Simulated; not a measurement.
# Angle-resolved view of graphene on HfS2, part 4 of 4

Wanted: the spectral function of graphene on HfS2 in each sheet's zone. Spin–orbit coupling is left out of the bands unless a step names it.

DFT, PBE, plane-wave PAW, default files, scalar-relativistic.

So far, work function, upper face (eV): step 2 (relaxing the atoms) 4.20; step 3 (unfolding onto the small cell) 4.39.

## 4. Unfolding onto the lower sheet

The supercell folds the bands of 4 small cells together. Projecting each state on the small cell's wave vectors undoes that and gives the initial-state part of what angle-resolved photoemission maps, without matrix elements.

File input.yaml:

```yaml
crystal:
  lattice:
    - [7.32366418, 0.0, 0.0]
    - [-3.66183209, 6.3424792287, 0.0]
    - [0.0, 0.0, 20.2088062316]
  atoms:
    - { symbol: C, position: [0.111139904, 0.2222798081, 0.6541103913] }
    - { symbol: C, position: [0.1110564534, 0.5555282267, 0.6539796973] }
    - { symbol: C, position: [0.111139904, 0.888860096, 0.6541103913] }
    - { symbol: C, position: [0.4443405039, 0.2221702519, 0.6536333172] }
    - { symbol: C, position: [0.4444717733, 0.5555282267, 0.6539796973] }
    - { symbol: C, position: [0.4444717733, 0.8889435466, 0.6539796973] }
    - { symbol: C, position: [0.7778297481, 0.2221702519, 0.6536333172] }
    - { symbol: C, position: [0.7778297481, 0.5556594961, 0.6536333172] }
    - { symbol: C, position: [0.7777201919, 0.888860096, 0.6541103913] }
    - { symbol: C, position: [0.2222866831, 0.1111433415, 0.654009127] }
    - { symbol: C, position: [0.2221958099, 0.4443916198, 0.6540982866] }
    - { symbol: C, position: [0.2221958099, 0.7778041901, 0.6540982866] }
    - { symbol: C, position: [0.5555061273, 0.1110122546, 0.6536158656] }
    - { symbol: C, position: [0.5555061273, 0.4444938727, 0.6536158656] }
    - { symbol: C, position: [0.5556083802, 0.7778041901, 0.6540982866] }
    - { symbol: C, position: [0.8888566585, 0.1111433415, 0.654009127] }
    - { symbol: C, position: [0.8889877454, 0.4444938727, 0.6536158656] }
    - { symbol: C, position: [0.8888566585, 0.7777133169, 0.654009127] }
    - { symbol: S, position: [0.1666504415, 0.333300883, 0.4878548483] }
    - { symbol: S, position: [0.1666504415, 0.8333495585, 0.4878548483] }
    - { symbol: S, position: [0.6666666667, 0.3333333333, 0.4877534955] }
    - { symbol: S, position: [0.666699117, 0.8333495585, 0.4878548483] }
    - { symbol: Hf, position: [0.0, 0.0, 0.4165190282] }
    - { symbol: Hf, position: [-2.89e-07, 0.4999998555, 0.4165658413] }
    - { symbol: Hf, position: [0.5000001445, 2.89e-07, 0.4165658413] }
    - { symbol: Hf, position: [0.5000001445, 0.4999998555, 0.4165658413] }
    - { symbol: S, position: [0.3334847109, 0.1667423554, 0.3456137286] }
    - { symbol: S, position: [0.3333333333, 0.6666666667, 0.3457626249] }
    - { symbol: S, position: [0.8332576446, 0.1667423554, 0.3456137286] }
    - { symbol: S, position: [0.8332576446, 0.6665152891, 0.3456137286] }
kpoints:
  mp_grid: { grid: [6, 6, 1] }
scf:
  occupations: { method: fermi_dirac, width: 0.05 }
  n_extra_bands: 24
hamiltonian:
  xc: pbe
  pseudopotentials: { kind: paw }
output:
  forces: true
  write_potential: true
  volumetric_format: []
  eigenstates:
    kpoints:
      - [-0.33333333, -0.33333333, 0.0]
      - [-0.375, -0.375, 0.0]
      - [-0.41666667, -0.41666667, 0.0]
      - [-0.45833333, -0.45833333, 0.0]
      - [0.5, 0.5, 0.0]
      - [0.45833333, 0.45833333, 0.0]
      # [... 29 more points ...]
      - [-0.25, 0.5, 0.0]
      - [-0.29166667, -0.41666667, 0.0]
    e_range: [-6.0, 4.0]
    unfold:
      supercell_matrix: [[2, 0, 0], [0, 2, 0], [0, 0, 1]]
      layers: { axis: 3, edges: [0.00923, 0.570929, 0.990492] }
efield:
  axis: 3
  dipole_correction: true
```

Command:

```console
> dft run input.yaml --threads 4 --pin off --max-ram 14336MiB --backend cpu --events-out ev --progress --plain --runs-dir out
```

Numbers of over 12 decimals in the logs are rounded to 6 here.

Output:

```text
[...]
Crystal: 30 atoms, lattice volume = 938.703 Å³
Basis set: ecut = 420 eV, 18307 PW (Γ), exchange–correlation on 100×100×288 points (8 copies of the dense FFT grid, shifted against one another)
Bands: 136, of which v1, the nominal top of the filled ones, is band 112 counted from 1 (111 counted from 0)
Symmetry: 6 space group operations
[...]
k-points: 7 of 36 (time reversal used)
[...]
SCF iter   1: F=—  HF=-74637.602247 eV  |F-HF|=—  |Δ(HF+E_count)|=         —  Δρ=2.14e-3  dr2=2.44e-1  ethr=1.77e-3  p=0.376 e·Å  D=7.25e-2 V/Å  ΔV_dip=-1.46 eV  dr2_dipole=1.23e-1  V_vac-E_F(+/−)=4.09/5.56 eV  ⟨swp⟩=7.1  Hψ=4235  notcnv=0  defer=35
[...]
SCF iter   9: F=-74637.544942 eV  HF=-74637.544942 eV  |F-HF|=1.43e-7  |Δ(HF+E_count)|=   3.13e-7  Δρ=1.55e-6  dr2=2.73e-8  ethr=4.46e-11  p=0.194 e·Å  D=3.75e-2 V/Å  ΔV_dip=-0.76 eV  dr2_dipole=1.69e-9  V_vac-E_F(+/−)=4.39/5.15 eV  ⟨swp⟩=31.7  Hψ=8696  notcnv=0
SCF 1 converged in 9 iterations: F = -74637.544942 eV  dr2 = 2.73e-8
[...]
SCF converged after 9 iterations
Free energy (F): -74637.544942 eV
[...]
Internal energy: -74637.532116 eV  (E = F + TS)
E sigma→0 (E₀):  -74637.538529 eV
Entropy (-TS):   -0.012826 eV (-0.428 meV/atom)
Fermi energy:    1.455884 eV
Dipole field:    D = 0.037509 V/Å  (p = 0.194581 e·Å, saw-weighted, corrected)
Work function:   Φ+ = 4.3889 eV   Φ− = 5.1469 eV
[...]
--- Forces (eV/Å), atoms counted from 1 ---
  atom   1  C     -0.00000000    -0.02374687     0.04824328
  atom   2  C      0.02494848     0.01440401     0.03926914
  atom   3  C     -0.02056539     0.01187344     0.04824328
  atom   4  C      0.02899018     0.01673749     0.03059846
  atom   5  C     -0.02494848     0.01440401     0.03926914
  atom   6  C     -0.00000000    -0.02880802     0.03926914
  atom   7  C     -0.02899018     0.01673749     0.03059846
  atom   8  C     -0.00000000    -0.03347497     0.03059846
  atom   9  C      0.02056539     0.01187344     0.04824328
  atom  10  C     -0.02901669    -0.01675279     0.03347693
  atom  11  C      0.00000000     0.02426226     0.04615117
  atom  12  C      0.02101174    -0.01213113     0.04615117
  atom  13  C      0.00000000     0.02828854     0.03845270
  atom  14  C      0.02449859    -0.01414427     0.03845270
  atom  15  C     -0.02101174    -0.01213113     0.04615117
  atom  16  C      0.02901669    -0.01675279     0.03347693
  atom  17  C     -0.02449859    -0.01414427     0.03845270
  atom  18  C      0.00000000     0.03350559     0.03347693
  atom  19  S     -0.00000000    -0.00533932    -0.06421854
  atom  20  S     -0.00462399     0.00266966    -0.06421854
  atom  21  S     -0.00000000     0.00000000    -0.04580314
  atom  22  S      0.00462399     0.00266966    -0.06421854
  atom  23  Hf     0.00000000    -0.00000000    -0.03960634
  atom  24  Hf    -0.00153374    -0.00088550    -0.03594749
  atom  25  Hf     0.00000000     0.00177101    -0.03594749
  atom  26  Hf     0.00153374    -0.00088550    -0.03594749
  atom  27  S     -0.00486907    -0.00281116    -0.07549971
  atom  28  S      0.00000000    -0.00000000    -0.09654994
  atom  29  S      0.00486907    -0.00281116    -0.07549971
  atom  30  S      0.00000000     0.00562231    -0.07549971
  max |Σ_I F_I| component: 3.82e-4 eV/Å
--- Band table (eV; the first three rows and the last of 7) ---
  k-point 0: bands = [... 108 lower, 0.1511, 0.1511, 1.4545, 1.4545, 1.5209, 1.6905, 1.6905, 1.7475, ... 20 higher]
  k-point 1: bands = [... 108 lower, -0.3391, -0.0415, 0.7632, 0.7633, 1.5595, 1.8044, 1.8069, 2.2829, ... 20 higher]
  k-point 2: bands = [... 108 lower, -0.4135, -0.2520, -0.1315, -0.1306, 1.6834, 2.1412, 2.3781, 2.3804, ... 20 higher]
  k-point 6: bands = [... 108 lower, -0.4577, -0.3581, -0.2245, -0.2048, 2.5970, 2.5976, 2.6155, 2.8662, ... 20 higher]
```

Run time: 5.6 min. Hardware: 4 threads of Arm Neoverse V1, shared host; peak memory 4.6 GiB; 22 min of CPU time.

A(k,E), total over k along the path and E. Zero: top of the filled bands on the mesh.

Ten even steps from '0' (0.11 eV⁻¹) to '9' (4.54 eV⁻¹), each cell a mean:
```
000122101210001123111111111000
123432222200000113434555554321
543211134200000134663111123555
344322232221112344331000000133
333344432123332331002100001233
111123445553334310000110012211
000000011134543322100011122000
000000000000110011222224310000
000000000000000000001133200000
000000000000000000000110110000
000000000001210000000100010000
000001111124553211101000001000
000134433564235554331100001100
112454333332222324555444311211
445532233200000221233355654444
887434322100000132113433355688
766665432111111124446755567556
544654443345555433455554434665
576444433332223333343355566765
975445654211111234532125554579
455543211233233222332232233344
112321210001111001004665433311
```
Columns: k along the path (Å⁻¹) from 0 to 2.71; rows upwards: E (eV) from -5.70 to 3.36.

A(k,E), top over k along the path and E. Zero: top of the filled bands on the mesh.

Values in eV⁻¹, 12 rows by 16 columns, each cell a mean:
```
0.05 0.31 0.38 0.08 0.41 0.62 0.14 0.23 0.59 0.98 0.25 0.06 0.02 0.08 0.21 0.05
0.41 0.46 0.32 0.47 0.84 0.13 0.03 0.05 0.39 0.69 0.81 0.09 0.03 0.05 0.27 0.38
0.33 0.14 0.15 0.40 0.21 0.11 0.04 0.07 0.14 0.20 0.39 0.50 0.08 0.24 0.34 0.35
0.05 0.04 0.04 0.06 0.05 0.06 0.10 0.09 0.04 0.05 0.06 0.40 0.56 0.35 0.07 0.05
0.03 0.03 0.04 0.04 0.03 0.03 0.12 0.06 0.02 0.03 0.04 0.20 0.78 0.22 0.04 0.03
0.04 0.05 0.07 0.07 0.04 0.07 0.03 0.06 0.04 0.04 0.08 0.37 0.15 0.52 0.08 0.04
0.10 0.15 0.48 0.53 0.14 0.06 0.02 0.03 0.10 0.16 0.34 0.14 0.08 0.23 0.42 0.11
0.30 0.94 1.09 0.57 0.37 0.07 0.06 0.05 0.14 0.58 0.55 0.21 0.28 0.21 0.52 0.36
1.16 0.98 0.31 0.16 0.18 0.22 0.10 0.13 0.26 0.21 0.47 0.96 0.63 0.71 0.62 0.95
1.59 1.00 0.74 0.26 0.16 0.17 0.13 0.18 0.17 0.12 0.54 0.71 0.53 0.58 1.32 1.85
1.34 0.81 0.55 0.60 0.20 0.15 0.28 0.19 0.09 0.29 0.38 0.39 1.46 1.54 1.29 1.31
0.42 0.80 0.69 0.74 0.13 0.14 0.16 0.17 0.12 0.54 0.26 1.50 1.66 1.13 0.61 0.34
```
Columns: k along the path (Å⁻¹) from 0 to 2.71; rows upwards: E (eV) from -5.70 to 3.36.

A(k,E), bottom over k along the path and E. Zero: top of the filled bands on the mesh.

Values in eV⁻¹, 12 rows by 16 columns, each cell a mean:
```
0.46 0.75 1.02 0.95 0.45 0.24 0.10 0.14 0.33 0.49 0.86 1.43 1.61 1.35 0.75 0.45
1.81 1.25 0.61 0.53 0.99 0.66 0.28 0.37 0.93 1.58 1.38 0.79 0.61 0.89 1.51 1.84
1.13 1.34 1.67 1.57 1.36 1.29 1.26 1.35 1.35 0.61 0.22 0.15 0.13 0.19 0.65 1.10
0.21 0.26 0.42 0.69 1.04 1.57 1.91 1.76 1.18 0.84 0.45 0.28 0.27 0.70 0.65 0.23
0.08 0.09 0.11 0.14 0.17 0.23 0.33 0.29 0.26 0.44 0.77 0.91 0.91 0.48 0.11 0.08
0.08 0.08 0.11 0.15 0.20 0.29 0.63 0.45 0.24 0.20 0.18 0.18 0.18 0.14 0.09 0.08
0.13 0.17 0.41 0.81 1.16 1.96 2.05 2.15 1.71 1.12 0.61 0.30 0.26 0.20 0.17 0.13
0.65 0.91 0.96 0.93 1.36 1.34 0.97 1.04 1.28 1.24 1.67 1.87 1.84 1.36 0.83 0.63
2.38 2.05 1.71 1.57 1.15 0.40 0.35 0.34 0.75 0.93 0.79 1.13 1.28 1.88 2.23 2.41
0.95 1.50 1.84 1.63 1.39 1.65 1.87 1.81 1.47 1.75 1.98 1.87 1.94 1.71 1.56 0.97
2.28 1.59 1.60 2.00 1.78 1.02 0.59 0.70 1.38 1.80 1.34 0.96 0.83 1.01 1.40 2.22
0.99 1.13 0.82 0.37 0.41 0.77 0.92 0.88 0.62 0.44 0.88 0.73 0.39 0.53 1.02 1.01
```
Columns: k along the path (Å⁻¹) from 0 to 2.71; rows upwards: E (eV) from -5.70 to 3.36.

Peaks of A(k,E) at the labelled points: for each region the eleven nearest the zero at most, each over 6 % of that point's highest, and the highest may be left out; weight and spread sum the levels within three half widths or 0.3 eV, so near peaks share levels. Peaks of the spectral function, the first 40 of 49 rows:

```tsv
point	weight on	E (eV)	A (1/eV)	weight near the peak	rms spread of levels (eV)
K	total	-4.64	5.698	4.334	0.154
K	total	-3.58	3.977	3.609	0.282
K	total	-2.98	4.532	3.786	0.249
K	total	1.5	2.016	1.651	0.185
K	total	1.86	1.82	3.64	0.386
K	total	2.36	3.411	2.642	0.219
K	top	-5.48	0.302	0.107	0.14
K	top	-4.58	2.328	1.371	0.034
K	top	-3.58	2.978	2.178	0.118
K	top	-2.92	0.775	0.326	0.073
K	top	1.86	1.023	0.651	0.07
K	bottom	-4.68	3.638	2.963	0.153
K	bottom	-3.76	1.026	0.443	0.11
K	bottom	-2.98	3.768	2.654	0.106
K	bottom	1.48	1.758	1.003	0.025
K	bottom	2.36	3.249	1.991	0.024
Γ	total	-5.22	1.77	1.266	0.227
Γ	total	-4.58	0.942	0.381	0.151
Γ	total	-3.9	3.335	2.055	0.055
Γ	total	-2.08	1.872	1.007	0.036
Γ	total	-1.3	3.351	2	0
Γ	total	0.8	3.372	2.177	0.147
Γ	total	1.56	1.841	0.999	0
Γ	top	-5.64	0.21	0.136	0.159
Γ	top	-4.6	0.519	0.379	0.15
Γ	top	-2.82	0.147	0.088	0.096
Γ	top	0.26	0.296	0.199	0.089
Γ	bottom	-5.22	1.645	0.977	0.016
Γ	bottom	-3.9	3.256	1.999	0.006
Γ	bottom	-2.08	1.818	0.977	0.004
Γ	bottom	-1.3	3.334	1.998	0
Γ	bottom	0.8	3.327	2	0.002
Γ	bottom	1.56	1.804	0.989	0
M	total	-5.66	3.765	2.963	0.152
M	total	-4.6	3.311	2.873	0.224
M	total	-4.16	2.558	3.873	0.396
M	total	-3.62	2.845	2.982	0.302
M	total	-2.44	3.296	2.638	0.177
M	total	0.22	2.774	2.267	0.124
M	total	2.8	3.209	2	0.011
```

From the Fermi level. The planar mean, electrostatic potential by z:

```tsv
z (Å)	planar mean, electrostatic potential (eV)
0	4.77
1	5.14
2	5.15
3	5.15
4	5.14
5	5.07
6	3.35
7	-6.06
8	-9.46
9	-8.23
10	-5.35
11	3.78
12	3.33
13	-23.6
14	-0.767
15	4.23
16	4.38
17	4.39
18	4.39
19	4.39
20	4.69
```

Regions along c: top from 11.5 to 20.0 Å, bottom from 0.2 to 11.5 Å.

States with weight above 0.08 nearest the zero at K of the zone, within the window kept, -6.0 to 3.3 eV (levels that the program groups as degenerate share a row):

```tsv
E (eV)	weight, total	weight, top	weight, bottom
-3.53	0.85	0.81	0.04
-3.05	1.00	0.01	0.99
-2.97	0.98	0.07	0.92
-2.85	0.95	0.24	0.71
1.48	1.00	0.00	1.00
1.84	0.21	0.21	0.00
1.86	0.21	0.21	0.00
1.87	0.21	0.21	0.00
2.36	1.00	0.01	0.99
2.37	1.00	0.00	1.00
```

States with weight above 0.08 nearest the zero at Γ of the zone, within the window kept, -6.0 to 3.3 eV (levels that the program groups as degenerate share a row):

```tsv
E (eV)	weight, total	weight, top	weight, bottom
-5.22	1.00	0.02	0.98
-4.68	0.10	0.10	0.00
-4.55	0.12	0.12	0.00
-3.91	2.00	0.00	2.00
-2.08	1.00	0.02	0.98
-1.30	2.00	0.00	2.00
0.24	0.10	0.10	0.00
0.80	2.00	0.00	2.00
1.57	1.00	0.01	0.99
```

States with weight above 0.08 nearest the zero at M of the zone, within the window kept, -6.0 to 3.3 eV (levels that the program groups as degenerate share a row):

```tsv
E (eV)	weight, total	weight, top	weight, bottom
-2.49	0.67	0.02	0.65
-2.48	0.33	0.01	0.32
-2.36	0.67	0.00	0.67
-2.36	0.33	0.00	0.33
0.00	0.66	0.14	0.52
0.07	0.33	0.00	0.33
0.24	0.63	0.63	0.01
0.29	0.64	0.49	0.15
2.79	0.33	0.00	0.33
2.79	0.67	0.00	0.67
```

The largest force component on a free atom is 0.097 eV/Å. The relaxation held a dispersion term that this run leaves out, so the two needn't agree; the term doesn't enter the levels. The work function differs by 0.18 eV from that of the relaxation's coarser mesh, a measure of the mesh error.

## 5. What came out

```json
{
 "least gap of the main run, on its meshes and path": "under 0.05 eV or none",
 "work function, upper face": "4.39 eV",
 "strongest listed peak within 13 eV of the zero, at 21.2 eV": "3.6 eV binding, led by C 2p",
 "Hf 5d centre of the filled part": "-5.32 eV (2.7 states an atom)"
}
```

What this shows: Graphene on HfS2 has no clear gap on its mesh. At 21.2 eV the valence spectrum has its highest listed peaks within 10.8 eV at 2.4 eV (C 2p), 3.6 eV (mixed, C 2p leading), 4.5 eV (C 2p), 5.2 eV (C 2p) and 5.9 eV (C 2p). At 1486.7 eV the valence spectrum has its highest listed peak within 20.9 eV at 13.1 eV (Hf 4f). The shell named is the one with most of the intensity, cross sections included, not always the one with most states there. In the main run, from 1486.7 eV towards hard X-rays the S 3s share grows by 14 points, as its cross section falls more slowly with photon energy than those of the shells it gains on. With unfolded onto the lower sheet's zone, the work function stays within 0.02 eV. The k-mesh shows a small opening between filled and empty bands, but along the path they come within 0.05 eV of each other or close in steeply between the sampled points, which is below what this mesh and smearing resolve, so no gap is quoted; energies count from the top of the filled bands on the mesh, a little under the Fermi level. Semilocal functionals put filled localised shells such as Hf 4f too near the top of the filled states. Spin–orbit coupling is left out, which matters for the heavy atoms here. Each sheet is strained by 0.6 % to share the cell, which shifts its band edges from those of the free sheet. Unfolded onto one sheet's zone, the other sheet's bands appear as copies of varying weight, since they don't share its period.

[Logs are printed without paths, hosts, clocks, repeated set-up lines and the standing remarks that a program may print on its own settings, such as how far it seeks lower states.]

[Hosts, paths, dates, database ids (printed as entryN), source tags and the programs' standing remarks are cut or masked in the printed files.]

[Maps of the electrostatic potential energy from the program leave out the sawtooth potential of an applied field or a dipole correction, so their vacuum need not be flat; work functions include it.]
